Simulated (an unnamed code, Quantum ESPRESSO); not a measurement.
# blue phosphorene, 1 layer: the gap on the mesh at a withheld member of a series

**Set-up.** Quantum ESPRESSO 7.5, PBE, SG15 norm-conserving. Cell and atoms are relaxed under PBE (GBRV files) and held. Screened hybrids with norm-conserving files, screening 0.106 per bohr, fixed occupations, a 9×9×1 mesh with exchange on 3×3×1 q points. Levels count from the potential in the middle of the vacuum. The series steps the share of short-range exact exchange (0.25 is HSE06, 0 is PBE).

```
share of short-range exact exchange  gap on the mesh (eV)
                                  0                 1.963
                                0.1                 2.316
                                0.2                 2.680
                               0.25                 2.866
                                0.3                 3.054
                                0.4                 3.438
```

To predict: What is the gap on the mesh at 0.15?

**Fit.** The rows at 0.1 and 0.2 give a slope of (2.680 − (2.316))/(0.2 − (0.1)) = 3.64, so a straight line gives 2.498 eV. A parabola through these and the row at 0 gives 2.497 eV.

**Check.** 2.497 eV. The line misses by +0.001 and the parabola by 0.000 eV. Both misses are under 5 % of the step from the nearer row.

**Limits.** Gaps are those of the mesh; no spin-orbit coupling; the q mesh was not tested; the geometry stays that of PBE.

Wall times in the study that this comes from, which may hold more runs than are used here (P, 2 atoms), all on 4 MPI ranks of Intel Xeon Platinum 8488C (Sapphire Rapids), shared host:

| program | run | level | k-mesh | cutoff | runs | wall time |
| --- | --- | --- | --- | --- | --- | --- |
| Quantum ESPRESSO's pw.x | SCF | PBE | 9×9×1 | 60 Ry | 1 | 4.2 s |
| Quantum ESPRESSO's pp.x | post-processing | PBE | – | – | 1 | 1.2 s |
| Quantum ESPRESSO's pw.x | SCF | screened hybrid | 9×9×1 | 60 Ry | 5 | 12 to 19 s each |
| Quantum ESPRESSO's pp.x | post-processing | screened hybrid | – | – | 5 | 1.2 s each |
| Quantum ESPRESSO's pw.x | SCF | HSE06 | 9×9×1 | 60 Ry | 1 | 16 s |
| Quantum ESPRESSO's pp.x | post-processing | HSE06 | – | – | 1 | 1.2 s |

Each time is that of one step. Some steps read the files of earlier runs, which need not all be listed here.

[Logs are printed without paths, hosts, clocks, repeated set-up lines and the standing remarks that a program may print on its own settings, such as how far it seeks lower states.]
